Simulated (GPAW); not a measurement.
Computed results, one entry a study.

```
N K ELNES/XANES of wurtzite (GaN)₁₋ₓ(InN)ₓ at x = 0 from DFT
1.0
     6.37800    0.00000    0.00000
     0.00000    5.52351    0.00000
     0.00000    0.00000    5.18500
Ga N
8 8
Direct
  0.00000 0.00000 0.00018
  0.00000 0.33333 0.50018
  0.25000 0.50000 0.00018
  0.25000 0.83333 0.50018
  0.50000 0.00000 0.00018
  0.50000 0.33333 0.50018
  0.75000 0.50000 0.00018
  0.75000 0.83333 0.50018
  0.00000 0.33333 0.12367
  0.00000 0.00000 0.62378
  0.25001 0.83333 0.12367
  0.25001 0.50000 0.62378
  0.50000 0.33333 0.12367
  0.50000 0.00000 0.62378
  0.74999 0.83333 0.12367
  0.74999 0.50000 0.62378
# method: X-ray absorption from dipole matrix elements to empty bands, plane-wave PAW LDA (and 2 further levels or steps)
# program: GPAW 26.7.0
# settings of one run: absorber element N, edge K, core hole XCH, cutoff 500 eV, 3×3×3 k-mesh, smearing width 0.04 eV, charge keyword -1 e, hole distance 5.185 Å, k mesh spectrum 4×4×4, empty bands 95, core width tabulated 0.1163 eV
# cost: 6 runs, 5.8 min in all on 4 MPI ranks of Arm Neoverse V1, shared host (the runs of this entry)
# notes: The holes are only 5.2 Å apart, so the shape is probably not converged with cell size; no larger cell was run here. The mesh is coarse (0.30 Å⁻¹ between points), so small maxima may be mesh ripples.
# absorber and edge: N K, atom 2 of the ground-state input (counted from 1)
# surroundings: 4 Ga at 1.95 Å (tetrahedral)
# highest intensity below 16 eV: 5.2 eV above the zero, height 3.30
# photon energy of the zero, with the added terms: 395.2 eV (raw 403.0 eV; LDA puts this hole about 4 eV below PBE, itself good to a few eV)
```

[Logs are printed without paths, hosts, clocks, repeated set-up lines and the standing remarks that a program may print on its own settings, such as how far it seeks lower states.]

[Hosts, paths, dates, database ids (printed as entryN), source tags and the programs' standing remarks are cut or masked in the printed files.]

[Lists of maxima count a maximum above −3 eV only where it reaches 4 % of the highest in the window and stands out from its surroundings by 2 % of it (1.5 % where it reaches 55 %); shoulders and weaker maxima are passed over, and of the rest the first, up to two pre-edge ones and the few strongest are named.]
